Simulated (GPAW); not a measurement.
# Calculated records

### STM contrast on Y2NS2 MXene monolayer

The cell holds 5 atoms: 2 S, 2 Y and 1 N. Cell: a = 3.676 Å, b = 3.676 Å, c = 21.964 Å, α = 90.0°, β = 90.0°, γ = 120.0°. Vacuum lies along c.

```xyz
5
Lattice="3.6759 0.0000 0.0000 -1.8380 3.1834 0.0000 0.0000 0.0000 21.9642" Properties=species:S:1:pos:R:3
S     0.0000    2.1223    8.0000
Y     1.8380    1.0611    9.5815
N     0.0000    0.0000   10.9821
Y     0.0000    2.1223   12.3827
S     1.8380    1.0611   13.9642
```

| Item | Value |
| --- | --- |
| method | GPAW, PAW setups; slab in vacuum (and 1 further level or step) |
| program | GPAW 26.7.0 |
| settings of one run | mode pw, cutoff 500 eV, PBE, k mesh (9, 9), fermi-dirac smearing, smearing width 0.05 eV, nbands 160, dipole on, probe 5.8 Å, height 3 Å, vac 8 Å, STM (-1.5, 2) V |
| cost | 3 runs, 22 min in all on 1 thread of Arm Neoverse V1, shared host (the runs of this entry) |
| notes | The cell holds an odd number of electrons, so without spin polarisation it must come out metallic and without a moment, whatever its true state. The layer’s cell and atoms come from the relaxation; spin-orbit coupling and temperature are left out. |
| work function, both faces | 7.21 eV |
| dipole along the normal | 2.0e-4 e Å |
| corrugation at -1.5 V | 0.608 Å |
| corrugation at 2 V | 0.570 Å |

The tip height varies by 0.57 to 0.61 Å over the cell, much the same at every bias tried. Negative sample bias images filled states, positive bias empty ones. The images are of Tersoff-Hamann type: an s-wave tip, no tip-sample forces, heights closer than in a microscope.

[Logs are printed without paths, hosts, clocks, repeated set-up lines and the standing remarks that a program may print on its own settings, such as how far it seeks lower states.]

[Hosts, paths, dates, database ids (printed as entryN), source tags and the programs' standing remarks are cut or masked in the printed files.]
